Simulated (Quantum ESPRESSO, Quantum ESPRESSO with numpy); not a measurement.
# Strain and the band edges of CsH (invented, started as wurtzite), part 2 of 2

Aim: how do the band edges of CsH (invented, started as wurtzite) move and split under small strains? The cell was relaxed beforehand at this level; its volume lies 6.8 % over that of the starting entry.

Quantum ESPRESSO 7.5; DFT PBE, scalar-relativistic, plane waves, GBRV ultrasoft pseudopotentials.

So far. Step 6 (Ground state of the strained cell: uniform, -1 %): The run ends at a pressure of 0.23 GPa. Step 12 (Ground state of the strained cell: along z, +1 %): The run ends at a pressure of -0.07 GPa.

### Step 14. Ground state of the strained cell: along z, -1 %

The opposite sign, so that central differences cancel the even orders.

The cell differs from the one that the last finished run ended in (c 6.463 → 6.335 Å).

scf.in

```
 &control
    calculation='scf',
    prefix='x',
    outdir='./tmp',
    pseudo_dir='./pseudo',
    tprnfor=.true.,
    tstress=.true.,
 /
 &system
    ibrav=0,
    nat=4,
    ntyp=2,
    ecutwfc=40.0,
    ecutrho=240.0,
    occupations='fixed',
    nbnd=12,
 /
 &electrons
    conv_thr=1.0d-10,
    mixing_beta=0.7,
    electron_maxstep=100,
 /
ATOMIC_SPECIES
 Cs    132.9055  Cs.upf
 H       1.0080  H.upf
CELL_PARAMETERS angstrom
     5.341275306    0.000000000    0.000000000
    -2.670637653    4.625680104    0.000000000
     0.000000000    0.000000000    6.334880257
ATOMIC_POSITIONS crystal
 Cs     0.333333333   0.666666667  -0.062500000
 Cs     0.666666667   0.333333333   0.437500000
 H      0.333333333   0.666666667   0.437500000
 H      0.666666667   0.333333333   0.937500000
K_POINTS automatic
 6 6 4 0 0 0
```

Run with:

```
$ OMP_NUM_THREADS=1 mpirun -n 4 pw.x -nk 4 -in scf.in > scf.out
```

Elapsed: 16 s, on 4 MPI ranks of Arm Neoverse N1, shared host; peak memory 0.14 GiB.

The run ends at a pressure of 0.09 GPa.

### Step 15. Strained cell: along z, -1 %

bands.in

```
 &control
  verbosity = 'high'
    calculation='bands',
    prefix='x',
    outdir='./tmp',
    pseudo_dir='./pseudo',
 /
 &system
  nbnd = 18
    ibrav=0,
    nat=4,
    ntyp=2,
    ecutwfc=40.0,
    ecutrho=240.0,
    occupations='fixed',
 /
 &electrons
  diago_full_acc = .true.
  diago_thr_init = 1.0d-9
    conv_thr=1.0d-10,
    mixing_beta=0.7,
    electron_maxstep=100,
 /
ATOMIC_SPECIES
 Cs    132.9055  Cs.upf
 H       1.0080  H.upf
CELL_PARAMETERS angstrom
     5.341275306    0.000000000    0.000000000
    -2.670637653    4.625680104    0.000000000
     0.000000000    0.000000000    6.334880257
ATOMIC_POSITIONS crystal
 Cs     0.333333333   0.666666667  -0.062500000
 Cs     0.666666667   0.333333333   0.437500000
 H      0.333333333   0.666666667   0.437500000
 H      0.666666667   0.333333333   0.937500000
K_POINTS crystal
 7
  -0.363355744  0.363355744 -0.373527793 1
  -0.363355744  0.363355744  0.373527793 1
   0.000000000 -0.363355744 -0.373527793 1
   0.000000000 -0.363355744  0.373527793 1
  -0.363355744  0.000000000 -0.373527793 1
  -0.363355744  0.000000000  0.373527793 1
   0.333333333  0.333333333  0.500000000 1
```

Run with:

```
$ OMP_NUM_THREADS=1 mpirun -n 4 pw.x -nk 4 -in bands.in > bands.out
```

The job ended after 6.2 s (4 MPI ranks; peak memory 0.14 GiB).

From the highest filled level of the list; bands 1 to 10 are filled. Levels at the listed points:

```csv
k1,k2,k3,band 8 (eV),band 9 (eV),band 10 (eV),band 11 (eV),band 12 (eV),band 13 (eV)
-0.3634,0.3634,-0.3735,-7.776,-0.2805,-0.1873,2.941,3.194,4.847
-0.3634,0.3634,0.3735,-7.776,-0.2805,-0.1873,2.941,3.194,4.847
0,-0.3634,-0.3735,-7.776,-0.2805,-0.1873,2.941,3.194,4.847
0,-0.3634,0.3735,-7.776,-0.2805,-0.1873,2.941,3.194,4.847
-0.3634,0,-0.3735,-7.776,-0.2805,-0.1873,2.941,3.194,4.847
-0.3634,0,0.3735,-7.776,-0.2805,-0.1873,2.941,3.194,4.847
0.3333,0.3333,0.5,-7.76,0,0,3.605,3.605,3.664
```

### Step 16. Deformation potentials

Levels of different cells share no zero. Differences between bands need none; single edges are taken against the potential at the nuclei and a deep semicore band.

This step: DFT PBE, scalar-relativistic, plane waves, GBRV ultrasoft pseudopotentials (Quantum ESPRESSO with numpy post-processing).

This step gave:

| Quantity | Value |
| --- | --- |
| modulus for uniform scaling (Voigt) | 7.3 GPa |
| conduction volume potential | 0.883 eV, from the deepest semicore band |
| valence volume potential | 0.689 eV, from the deepest semicore band |
| longitudinal constants | 10.4, 10.4, 18.2 GPa, along x, y and z of the run's Cartesian frame, ions relaxed |
| effective acoustic potentials | 1.09, 0.7 eV, electrons and holes, as the scattering model takes them: the volume part, with a shear part where a uniaxial potential or b and d were obtained; below cubic symmetry the r.m.s. over the strain directions that were run, each counted once |
| bulk modulus | 7.2 GPa |
| volume deformation potential of the gap | 0.193 eV, dE_gap/dlnV |
| pressure coefficient of the gap | -18.1 meV/GPa |

Central differences at +-0.01; hydro per unit volume strain; mean over a degenerate set; potential at the nuclei: smooth potential under a Gaussian of 0.2 Å, mean over atoms; neither reference gives absolute potentials. Deformation, by row:

```csv
strain,band,point,kx (Å⁻¹),ky (Å⁻¹),kz (Å⁻¹),"dE/d(strain), from the electrostatic potential at the nuclei (eV)",the same from the deepest semicore band (eV),lowest branch less the mean (eV),highest branch less the mean (eV)
hydro,conduction,"(0,0.36,0.37)",-0.427,0.247,-0.367,0.741,0.883,-,-
hydro,valence,H,0.392,0.679,-0.491,0.548,0.689,0,0
xx,conduction,"(0,0.36,0.37)",-0.427,0.247,-0.367,0.065,0.26,-,-
xx,conduction,"(0,0.36,0.37)",0,-0.494,-0.367,1.519,1.714,-,-
xx,valence,H,0.392,0.679,-0.491,0.796,0.991,0,0
zz,conduction,"(0,0.36,0.37)",-0.427,0.247,-0.367,1.126,1.16,-,-
zz,valence,H,0.392,0.679,-0.491,0.053,0.087,0,0
```

One per cent more volume, by uniform scaling, moves the gap of 2.95 eV by +2 meV.

### Step 17. Outcome

```
modulus for uniform scaling (Voigt)     : 7.3 GPa
conduction volume potential             : 0.883 eV, from the deepest semicore band
valence volume potential                : 0.689 eV, from the deepest semicore band
longitudinal constants                  : 10.4, 10.4, 18.2 GPa, along x, y and z of the run's Cartesian frame, ions relaxed
effective acoustic potentials           : 1.09, 0.7 eV, electrons and holes, as the scattering model takes them: the volume part, with a shear part where a uniaxial potential or b and d were obtained; below cubic symmetry the r.m.s. over the strain directions that were run, each counted once
bulk modulus                            : 7.2 GPa
volume deformation potential of the gap : 0.193 eV, dE_gap/dlnV
pressure coefficient of the gap         : -18.1 meV/GPa
```

**Reading.** The gap changes by 0.19 eV per unit of uniform volume strain, and by -18 meV per GPa of hydrostatic pressure. The gap hardly moves with uniform scaling of the cell. Pressure strains the axes unevenly, so the pressure coefficient follows from the strain along each axis and is not the volume potential over the bulk modulus. Differences between bands need no reference. Shifts of a single edge depend on the reference, and neither one used here is absolute. Spin–orbit coupling is left out, which can shift and split bands of the heavier elements. The structure was built on a prototype and is not known to exist; its stability against other structures was not tested. Below cubic symmetry pressure strains the axes unequally, so the pressure coefficient is built from the potentials along the axes and differs from −a/B.

[Launcher and loader lines and one remark on files are left out of these logs.]

[Logs are printed without paths, hosts, clocks, repeated set-up lines and the standing remarks that a program may print on its own settings, such as how far it seeks lower states.]

[Hosts, paths, dates, database ids (printed as entryN), source tags and the programs' standing remarks are cut or masked in the printed files.]
